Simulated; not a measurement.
# Bismuthene bilayer (AA') in a perpendicular field, part 2 of 3

Wanted: the out-of-plane response of the bismuthene bilayer (AA'). A positive field points along +c.

Plane-wave DFT, PBEsol-D3(BJ), built-in PAW (the session's first sound run).

So far. Step 2 (Relaxation): The lattice constant a goes from 4.340 to 4.206 Å.

## Step 3: Atoms held, field 0

A sawtooth potential applies the field, turning back in the middle of the vacuum. With the dipole correction the typed value is the field outside the slab. The induced dipole is small, so the SCF threshold is tight.

The cell differs from the one that the last finished run ended in (c 36.760 → 25.166 Å).

The input, input.yaml:

```yaml
crystal:
  lattice:
    - [4.2057125038, 0.0, 0.0]
    - [-2.1028562519, 3.6422538693, 0.0]
    - [0.0, 0.0, 25.1656012094]
  atoms:
    - { symbol: Bi, position: [0.6666666667, 0.3333333333, 0.3576310347] }
    - { symbol: Bi, position: [0.3333333333, 0.6666666667, 0.4268863984] }
    - { symbol: Bi, position: [0.3333333333, 0.6666666667, 0.5731136016] }
    - { symbol: Bi, position: [0.6666666667, 0.3333333333, 0.6423689653] }
kpoints:
  mp_grid: { grid: [12, 12, 1] }
  band_path:
    path: [[0, 0, 0], [0.5, 0, 0], [0.33333333, 0.33333333, 0], [0, 0, 0]]
    npoints: 16
hamiltonian:
  xc: pbesol
  dispersion: d3bj
scf:
  occupations: { method: fermi_dirac, width: 0.05 }
  convergence: { dr2_threshold: 1.0e-10 }
efield:
  axis: 3
  dipole_correction: true
  ramp_position: 0.97
  ramp_width: 0.06
  amplitude: 0
output:
  dos: { projected: true, e_range: [-6, 5] }
  bader: true
  write_potential: true
  write_density: true
  volumetric_format: npy
  elf: true
```

The run is started by

```bash
> dft run input.yaml --threads 4 --pin off --max-ram 6144MiB --backend cpu --events-out ev --progress --plain --runs-dir out
```

Numbers of over 12 decimals in the logs are rounded to 6 here.

Log:

```text
[...]
Crystal: 4 atoms, lattice volume = 385.494 Å³
Basis set: ecut = 420 eV, 7399 PW (Γ)
Bands: 36, of which v1, the nominal top of the filled ones, is band 30 counted from 1 (29 counted from 0)
Symmetry: 6 space group operations
k-points: 19 of 144 (time reversal used)
[...]
SCF iter   1: F=—  HF=-48968.389254 eV  |F-HF|=—  |Δ(HF+E_count)|=         —  Δρ=1.23e-3  dr2=2.73e-2  ethr=1.77e-3  p=-0.000 e·Å  D=-1.05e-15 V/Å  ΔV_dip=0.00 eV  dr2_dipole=3.98e-10  V_vac-E_F(+/−)=4.06/4.06 eV  ⟨swp⟩=9.1  Hψ=3210  notcnv=0
efield: sawtooth ramp at fractional position 0.9700 (set: `efield.ramp_position`, or a place that a band, a saddle search or an elastic batch's reference lends), width 0.0600; the density the first Hamiltonian is built on has a dipole p = -0.000 e·Å; the dipole correction subtracts the counter field D = -1.05e-15 V/Å, which shifts the + side's vacuum level by +0.00 eV against the − side's; the planar-averaged density in the ramp window peaks in size at 9.6e-6 e/Å³
[...]
SCF iter   2: F=—  HF=-48968.413929 eV  |F-HF|=—  |Δ(HF+E_count)|=   2.47e-2  Δρ=2.12e-3  dr2=2.52e-1  ethr=4.55e-5  p=-0.000 e·Å  D=-5.03e-6 V/Å  ΔV_dip=0.00 eV  dr2_dipole=4.30e-8  V_vac-E_F(+/−)=3.70/3.70 eV  ⟨swp⟩=3.0  Hψ=1611  notcnv=0  defer=9
[...]
SCF iter  10: F=-48968.388187 eV  HF=-48968.388187 eV  |F-HF|=2.18e-11  |Δ(HF+E_count)|=  2.26e-10  Δρ=6.71e-8  dr2=1.71e-11  ethr=1.00e-12  p=0.000 e·Å  D=1.89e-8 V/Å  ΔV_dip=-0.00 eV  dr2_dipole=1.99e-13  V_vac-E_F(+/−)=3.87/3.87 eV  ⟨swp⟩=6.7  Hψ=1894  notcnv=0
SCF 1 converged in 10 iterations: F = -48968.388187 eV  dr2 = 1.71e-11
[...]
NSCF: frozen V_eff on 49 k-points
efield: sawtooth ramp at fractional position 0.9700 (kept from the solve that this one continues, or follows in the run), width 0.0600; the density the first Hamiltonian is built on has a dipole p = 0.000 e·Å; the dipole correction subtracts the counter field D = 1.89e-8 V/Å, which shifts the + side's vacuum level by -0.00 eV against the − side's; the planar-averaged density in the ramp window peaks in size at 3.7e-7 e/Å³
WARN: The output density's exchange-correlation potential varies sharply where the density is thin. Do not read a vacuum level from v_tot or v_xc, or from such a field of the output density. On a cell that repeats whose density bears no net charge and no dipole along the vacuum's axis use v_es (v_loc + v_h of the components); under efield.dipole_correction with no amplitude use v_es + v_field, which holds any externa [...]
SCF converged after 10 iterations
Free energy (F): -48968.388187 eV
[...]
Internal energy: -48968.386412 eV  (E = F + TS)
E sigma→0 (E₀):  -48968.387299 eV
Entropy (-TS):   -0.001775 eV (-0.444 meV/atom)
Fermi energy:    1.127603 eV
Dipole field:    D = 0.000000 V/Å  (p = 0.000001 e·Å, saw-weighted, corrected)
Work function:   Φ+ = 3.8742 eV   Φ− = 3.8743 eV
Levels:          The Fermi level and band energies are counted from a zero that moves with the ramp; work functions are not
[...]
--- Band table (eV; the first three rows and the last of 19) ---
  k-point 0: bands = [... 26 lower, 0.8864, 0.8864, 1.0360, 1.0360, 1.3467, 2.4022, 3.4135, 3.4135, ... 2 higher]
  k-point 1: bands = [... 26 lower, 0.0745, 0.7136, 0.7389, 0.8614, 2.1067, 2.8474, 3.0591, 3.5017, ... 2 higher]
  k-point 2: bands = [... 26 lower, -0.6728, 0.3284, 0.4734, 0.6246, 1.9164, 2.4950, 3.2764, 3.7599, ... 2 higher]
  k-point 18: bands = [... 26 lower, -1.9757, -1.5326, -1.2333, -0.8768, 1.5608, 2.3030, 3.2497, 3.3205, ... 2 higher]
--- Bader charges: 4 sites ---
  site symbol  charge [e]  shift [e]
     0     Bi     -0.0069     0.0000
     1     Bi      0.0069     0.0000
     2     Bi      0.0069     0.0000
     3     Bi     -0.0069     0.0000
  estimated error of the sums over rays = 1.5e-4 e
```

The job ended after 24 s (4 threads of Arm Neoverse V1, shared host; peak memory 0.86 GiB; 94 s of CPU time).

This step gave:

- energy at zero smearing: -48968.3873 eV
- dipole along the normal: 9.61e-7 e·Å
- gap along the path: 0.2279 eV
- smallest direct gap along the path: 0.3107 eV
- ionisation energy, upper face: 3.966 eV
- electron affinity, upper face: 3.738 eV
- gap, the smaller of path and mesh: 0.2279 eV

Running mean over a fixed 2.7 Å (it still follows the layers) of the planar mean; the ramp of the sawtooth is left out. Table of electron's electrostatic potential energy less the Fermi level by z:

z (Å), electron's electrostatic potential energy less the Fermi level (eV) and a bar from the least value:
```
        4       3.87 ##############################
        5       3.87 ##############################
        6       3.79 ##############################
        7       2.79 ###########################
        8      -2.27 ################
        9      -6.00 #######
       10      -9.01 
       11      -5.05 #########
       12      -1.19 ##################
       13      -0.40 ####################
       14      -4.55 ##########
       15      -8.59 #
       16      -6.75 #####
       17      -3.06 ##############
       18       2.24 ##########################
       19       3.74 ##############################
       20       3.86 ##############################
       21       3.87 ##############################
       22       3.87 ##############################
```

The density of states has structure finer than the step of the table below, so its rows give means over 0.2 eV, whole bins alone (the curve runs from -6 to 2.13 eV). Peaks (eV: height): -3.46: 6.45, -2.66: 6.70, -2.14: 8.15, -1.81: 7.14, -1.70: 9.54, 1.53: 8.53, 1.80: 7.88.

Density of states against energy, zero at the Fermi level of the run, which the smearing sets inside the gap; means over each step:

energy (eV), density of states (states/eV a cell) and a bar:
```
     -4.2       0.00 
     -4.0       1.10 ######
     -3.8       3.29 #################
     -3.6       3.03 ###############
     -3.4       4.01 ####################
     -3.2       3.06 ###############
     -3.0       2.66 #############
     -2.8       2.41 ############
     -2.6       4.73 ########################
     -2.4       4.07 ####################
     -2.2       4.52 #######################
     -2.0       4.24 #####################
     -1.8       5.98 ##############################
     -1.6       4.21 #####################
     -1.4       2.87 ##############
     -1.2       2.36 ############
     -1.0       1.98 ##########
     -0.8       1.82 #########
     -0.6       2.01 ##########
     -0.4       1.62 ########
     -0.2       0.44 ##
      0.0       0.00 
      0.2       0.37 ##
      0.4       1.19 ######
      0.6       2.17 ###########
      0.8       3.31 #################
      1.0       2.23 ###########
      1.2       1.66 ########
      1.4       4.16 #####################
      1.6       5.15 ##########################
      1.8       4.74 ########################
      2.0       3.36 #################
```

Projected DOS per atom over height of the atomic layer and energy from the Fermi level. Layers: Bi Bi Bi Bi from below.

Ten even steps from '0' (0.00 states/eV) to '9' (1.38 states/eV), each cell a mean:
```
7667
7777
2332
6556
2222
0000
1111
3333
4334
5445
9889
7777
8888
4444
5665
5665
2332
0000
0000
0000
0000
0000
```
Columns: height of the atomic layer (Å) from 9 to 16.2 (not evenly spaced); rows upwards: energy from the Fermi level (eV) from -5.96 to 2.05.

Electronic bands along the path, in eV, zero at the Fermi level of the run, which the smearing sets inside the gap:

```
  point  band 27  band 28  band 29  band 30  band 31  band 32  band 33  band 34
      Γ    -0.24    -0.24    -0.09    -0.09     0.22     1.27     2.29     2.29
halfway    -1.90    -1.21    -1.07    -0.77     0.27     1.09     2.32     2.75
      M    -2.67    -1.86    -1.84    -1.70     0.69     1.15     1.47     2.63
halfway    -2.85    -2.50    -2.35    -1.81     0.92     1.80     1.81     1.99
      K    -3.10    -2.66    -2.36    -2.00     0.43     1.18     2.12     2.19
halfway    -2.33    -2.10    -1.73    -0.67     1.03     1.84     1.87     2.43
      Γ    -0.24    -0.24    -0.09    -0.09     0.22     1.27     2.29     2.29
```

Electrostatic potential energy in the ca plane at fractional y = 0.333, with atoms of Bi within 0.2 Å of it. With pseudopotentials it is smooth inside the atoms' cores, unlike the true potential.

Ten even steps from '0' (-71 eV) to '9' (5 eV), each cell a mean:
```
99999999998889999999999999999888899999999999
99999999874357999999999999998633689999999999
99999999730005899999999999996200169999999999
99999999720004899999999999986000068999999999
99999999840015899999999999997200279999999999
99999999875468999999999999998644689999999999
99999999998889999999999999999888899999999999
99999999999999999999999999999999999999999999
99999999999999988999999998899999999999999999
99999999999999988999999998899999999999999999
99999999999999999999999999999999999999999999
```
Columns run along c (16.0 Å, from fractional 0.21 to 0.84 of the cell; values clipped at the 3rd and 97th percentile), rows up along a (4.2 Å). Atoms in or near the plane, at fractional coordinates: Bi at (0.36, 0.67), Bi at (0.64, 0.67).

Valence density in the ca plane at fractional y = 0.333, with atoms of Bi within 0.2 Å of it. It is the smooth field of the valence electrons, not physical close to the nuclei.

Values in e/Å³, 6 rows by 16 columns, each cell a mean:
```
0.0 0.0 0.1 0.6 0.9 0.2 0.1 0.0 0.0 0.1 0.5 1.0 0.2 0.0 0.0 0.0
0.0 0.0 0.1 3.0 4.4 0.3 0.0 0.0 0.0 0.1 2.0 5.2 0.5 0.0 0.0 0.0
0.0 0.0 0.1 2.4 3.4 0.2 0.0 0.0 0.0 0.1 1.6 4.1 0.4 0.0 0.0 0.0
0.0 0.0 0.0 0.3 0.4 0.2 0.1 0.0 0.1 0.2 0.3 0.4 0.1 0.0 0.0 0.0
0.0 0.0 0.0 0.1 0.1 0.2 0.2 0.0 0.1 0.3 0.2 0.1 0.0 0.0 0.0 0.0
0.0 0.0 0.0 0.1 0.1 0.2 0.2 0.0 0.1 0.2 0.2 0.1 0.0 0.0 0.0 0.0
```
Columns run along c (16.0 Å, from fractional 0.21 to 0.84 of the cell), rows up along a (4.2 Å). Atoms in or near the plane, at fractional coordinates: Bi at (0.36, 0.67), Bi at (0.64, 0.67).

ELF in the ca plane at fractional y = 0.333, with atoms of Bi within 0.2 Å of it. It is the smooth field of the valence electrons, not physical close to the nuclei.

Values, 6 rows by 16 columns, each cell a mean:
```
0.02 0.16 0.52 0.50 0.40 0.40 0.24 0.05 0.15 0.34 0.41 0.44 0.56 0.31 0.04 0.00
0.04 0.31 0.64 0.34 0.25 0.31 0.10 0.01 0.04 0.23 0.32 0.21 0.58 0.49 0.10 0.01
0.03 0.28 0.63 0.39 0.28 0.33 0.12 0.02 0.06 0.25 0.34 0.27 0.59 0.47 0.09 0.01
0.01 0.11 0.42 0.48 0.42 0.41 0.31 0.08 0.22 0.38 0.43 0.44 0.49 0.22 0.03 0.00
0.00 0.01 0.06 0.16 0.31 0.39 0.47 0.16 0.40 0.43 0.36 0.21 0.10 0.02 0.00 0.00
0.00 0.02 0.12 0.25 0.35 0.40 0.45 0.15 0.37 0.42 0.39 0.29 0.18 0.05 0.01 0.00
```
Columns run along c (16.0 Å, from fractional 0.21 to 0.84 of the cell), rows up along a (4.2 Å). Atoms in or near the plane, at fractional coordinates: Bi at (0.36, 0.67), Bi at (0.64, 0.67).

The gap is 0.23 eV, with the valence edge 3.97 eV and the conduction edge 3.74 eV under the upper vacuum level. Spin-orbit coupling, left out in this run, matters for the bands of elements this heavy.

## Step 4: Atoms held, field 0.1 V/Å

Edit input.yaml of step 3 so:

```diff
@@ -26,6 +26,4 @@
   ramp_width: 0.06
-  amplitude: 0
+  amplitude: 0.1
 output:
-  dos: { projected: true, e_range: [-6, 5] }
-  bader: true
   write_potential: true
@@ -33,2 +31 @@
   volumetric_format: npy
-  elf: true
```

Log:

```text
[...]
Crystal: 4 atoms, lattice volume = 385.494 Å³
Basis set: ecut = 420 eV, 7399 PW (Γ)
Bands: 36, of which v1, the nominal top of the filled ones, is band 30 counted from 1 (29 counted from 0)
Symmetry: 6 space group operations
k-points: 19 of 144 (time reversal used)
[...]
k-point 0: bands = [... 26 lower, 0.8825, 0.8825, 1.0379, 1.0379, 1.3461, 2.4016, 3.4108, 3.4108, ... 2 higher]
  k-point 1: bands = [... 26 lower, 0.0818, 0.7097, 0.7379, 0.8634, 2.1048, 2.8466, 3.0571, 3.5015, ... 2 higher]
  k-point 2: bands = [... 26 lower, -0.6716, 0.3245, 0.4754, 0.6238, 1.9143, 2.4947, 3.2735, 3.7576, ... 2 higher]
  k-point 18: bands = [... 26 lower, -1.9770, -1.5356, -1.2321, -0.8773, 1.5591, 2.3028, 3.2483, 3.3186, ... 2 higher]
[key lines of the parts left out:]
SCF converged after 12 iterations
Free energy (F): -48968.392354 eV
Fermi energy:    1.127490 eV
Dipole field:    D = 0.039123 V/Å  (p = 0.083346 e·Å, saw-weighted, corrected)
```

Wall time 19 s (4 threads); peak memory 0.77 GiB.

The dipole is 0.0833 e·Å, and the gap 0.224 eV.

## Step 5: Single point, field -0.1 V/Å

Edit input.yaml of step 4 so:

```diff
@@ -26,3 +26,3 @@
   ramp_width: 0.06
-  amplitude: 0.1
+  amplitude: -0.1
 output:
```

Log:

```text
[...]
Crystal: 4 atoms, lattice volume = 385.494 Å³
Basis set: ecut = 420 eV, 7399 PW (Γ)
Bands: 36, of which v1, the nominal top of the filled ones, is band 30 counted from 1 (29 counted from 0)
Symmetry: 6 space group operations
k-points: 19 of 144 (time reversal used)
[...]
k-point 0: bands = [... 26 lower, 0.8825, 0.8825, 1.0379, 1.0379, 1.3461, 2.4016, 3.4108, 3.4108, ... 2 higher]
  k-point 1: bands = [... 26 lower, 0.0818, 0.7097, 0.7379, 0.8634, 2.1048, 2.8466, 3.0571, 3.5015, ... 2 higher]
  k-point 2: bands = [... 26 lower, -0.6716, 0.3245, 0.4754, 0.6238, 1.9143, 2.4947, 3.2735, 3.7576, ... 2 higher]
  k-point 18: bands = [... 26 lower, -1.9770, -1.5356, -1.2321, -0.8773, 1.5591, 2.3028, 3.2483, 3.3186, ... 2 higher]
[key lines of the parts left out:]
SCF converged after 12 iterations
Free energy (F): -48968.392354 eV
Fermi energy:    1.127490 eV
Dipole field:    D = -0.039123 V/Å  (p = -0.083346 e·Å, saw-weighted, corrected)
```

Run time: 19 s. Hardware: 4 threads; peak memory 0.77 GiB.

The dipole is -0.0833 e·Å, and the gap 0.224 eV.

## Step 6: Atoms held, field 0.5 V/Å

Edit input.yaml of step 5 so:

```diff
@@ -26,3 +26,3 @@
   ramp_width: 0.06
-  amplitude: -0.1
+  amplitude: 0.5
 output:
```

Log:

```text
[...]
Crystal: 4 atoms, lattice volume = 385.494 Å³
Basis set: ecut = 420 eV, 7399 PW (Γ)
Bands: 36, of which v1, the nominal top of the filled ones, is band 30 counted from 1 (29 counted from 0)
Symmetry: 6 space group operations
k-points: 19 of 144 (time reversal used)
[...]
k-point 0: bands = [... 26 lower, 0.8100, 0.8100, 1.0616, 1.0616, 1.3286, 2.3841, 3.0118, 3.3521, ... 2 higher]
  k-point 1: bands = [... 26 lower, 0.1493, 0.6368, 0.7120, 0.8874, 2.0567, 2.8116, 2.9912, 3.1467, ... 2 higher]
  k-point 2: bands = [... 26 lower, -0.6553, 0.2510, 0.5001, 0.6048, 1.8635, 2.4799, 3.1352, 3.4410, ... 2 higher]
  k-point 18: bands = [... 26 lower, -2.0091, -1.6002, -1.2143, -0.8927, 1.5173, 2.2971, 3.2133, 3.2735, ... 2 higher]
[key lines of the parts left out:]
SCF converged after 12 iterations
Free energy (F): -48968.492596 eV
Fermi energy:    1.115938 eV
Dipole field:    D = 0.196535 V/Å  (p = 0.418693 e·Å, saw-weighted, corrected)
```

It took 20 s on 4 threads; peak memory 0.78 GiB.

The dipole is 0.419 e·Å, and the gap 0.160 eV.

## Step 7: Single point, field -0.3 V/Å

Edit input.yaml of step 6 so:

```diff
@@ -26,4 +26,6 @@
   ramp_width: 0.06
-  amplitude: 0.5
+  amplitude: -0.3
 output:
+  dos: { projected: true, e_range: [-6, 5] }
+  bader: true
   write_potential: true
@@ -31 +33,2 @@
   volumetric_format: npy
+  elf: true
```

Log:

```text
[...]
Crystal: 4 atoms, lattice volume = 385.494 Å³
Basis set: ecut = 420 eV, 7399 PW (Γ)
Bands: 36, of which v1, the nominal top of the filled ones, is band 30 counted from 1 (29 counted from 0)
Symmetry: 6 space group operations
k-points: 19 of 144 (time reversal used)
[...]
k-point 2: bands = [... 26 lower, -0.6636, 0.2966, 0.4876, 0.6179, 1.8975, 2.4912, 3.2468, 3.7397, ... 2 higher]
  k-point 18: bands = [... 26 lower, -1.9876, -1.5586, -1.2242, -0.8821, 1.5451, 2.3015, 3.2368, 3.3036, ... 2 higher]
--- Bader charges: 4 sites ---
  site symbol  charge [e]  shift [e]
     0     Bi      0.0255     0.0000
     1     Bi     -0.0092     0.0000
     2     Bi      0.0228     0.0000
     3     Bi     -0.0391     0.0000
  estimated error of the sums over rays = 1.5e-4 e
[key lines of the parts left out:]
SCF converged after 12 iterations
Free energy (F): -48968.425717 eV
Fermi energy:    1.125288 eV
Dipole field:    D = -0.117541 V/Å  (p = -0.250406 e·Å, saw-weighted, corrected)
```

Wall time 27 s (4 threads); peak memory 0.84 GiB.

The dipole is -0.250 e·Å, and the gap 0.199 eV.

## Step 8: Response, atoms held

This step: plane-wave DFT, PBEsol-D3(BJ), built-in PAW; response to a field along the normal, atoms held.

The dipoles give the slope, and the difference of two potentials shows where the field is screened.

Numbers from this step:

```
equivalent conductor thickness p/(ε₀AE) : 9.846 Å
distance between the outer atoms        : 7.166 Å
```

Dipole of the cell against applied field:

```
applied field (V/Å)  dipole of the cell (e·Å)
             -0.300                    -0.250
             -0.100                   -0.0833
              0.000                    9.6e-7
              0.100                    0.0833
              0.500                     0.419
```

Local field over the applied field, running mean. From the potentials at -0.1 and 0.1 V/Å; running mean over 2.5 Å. Local field over applied field against z:

```
z (Å)  local field over applied field
  4.5                           0.993
  5.0                           0.983
  5.5                           0.961
  6.0                           0.913
  6.5                           0.820
  7.0                           0.678
  7.5                           0.507
  8.0                           0.333
  8.5                           0.176
  9.0                          0.0604
  9.5                         -7.3e-4
 10.0                         -0.0184
 10.5                        -0.00489
 11.0                          0.0407
 11.5                           0.104
 12.0                           0.159
 12.5                           0.180
 13.0                           0.170
 13.5                           0.125
 14.0                          0.0609
 14.5                         0.00708
 15.0                         -0.0175
 15.5                         -0.0102
 16.0                          0.0342
 16.5                           0.132
 17.0                           0.277
 17.5                           0.449
 18.0                           0.623
 18.5                           0.778
 19.0                           0.888
 19.5                           0.949
 20.0                           0.978
 20.5                           0.991
 21.0                           0.996
```

Electrons, planar mean, per unit field. The induced electron density by z:

z (Å), induced electron density (e/Å³ per V/Å) and a bar from the least value:
```
        5    0.00008 ##############
        6    0.00045 #################
        7    0.00195 ##########################
        8    0.00270 ##############################
        9    0.00071 ##################
       10    0.00012 ###############
       11   -0.00058 ##########
       12   -0.00135 ######
       13    0.00105 ####################
       14    0.00062 ##################
       15    0.00002 ##############
       16   -0.00047 ###########
       17   -0.00212 #
       18   -0.00233 
       19   -0.00058 ##########
       20   -0.00011 #############
       21   -0.00002 ##############
```

The smaller of the gaps on the path and on the k-mesh, counted as 0 under 0.03 eV. The gap by applied field:

```
applied field (V/Å)  gap (eV)
             -0.300     0.199
             -0.100     0.224
              0.000     0.228
              0.100     0.224
              0.500      0.16
```

By hand: between -0.1 and 0.1 V/Å the dipole changes by 0.1667 e·Å, a slope of 0.8335 e·Å²/V. A perfect conductor of thickness t has p = ε₀AEt, so t = 180.95 × 0.8335 / 15.318 = 9.85 Å (e/ε₀ = 180.95 V·Å, A in Å²).

The induced dipole is that of a conductor 9.85 Å thick.

[end of part 2 of 3]

[Logs are printed without paths, hosts, clocks, repeated set-up lines and the standing remarks that a program may print on its own settings, such as how far it seeks lower states.]

[Hosts, paths, dates, database ids (printed as entryN), source tags and the programs' standing remarks are cut or masked in the printed files.]

[Maps of the electrostatic potential energy from the program leave out the sawtooth potential of an applied field or a dipole correction, so their vacuum need not be flat; planar profiles and work functions include it.]

[The density of states shown here was stored with 400 of the rows of the run's finer table, so its peaks can read low, often by over a quarter, or be missed, and its means over a window can be off by a tenth or more.]
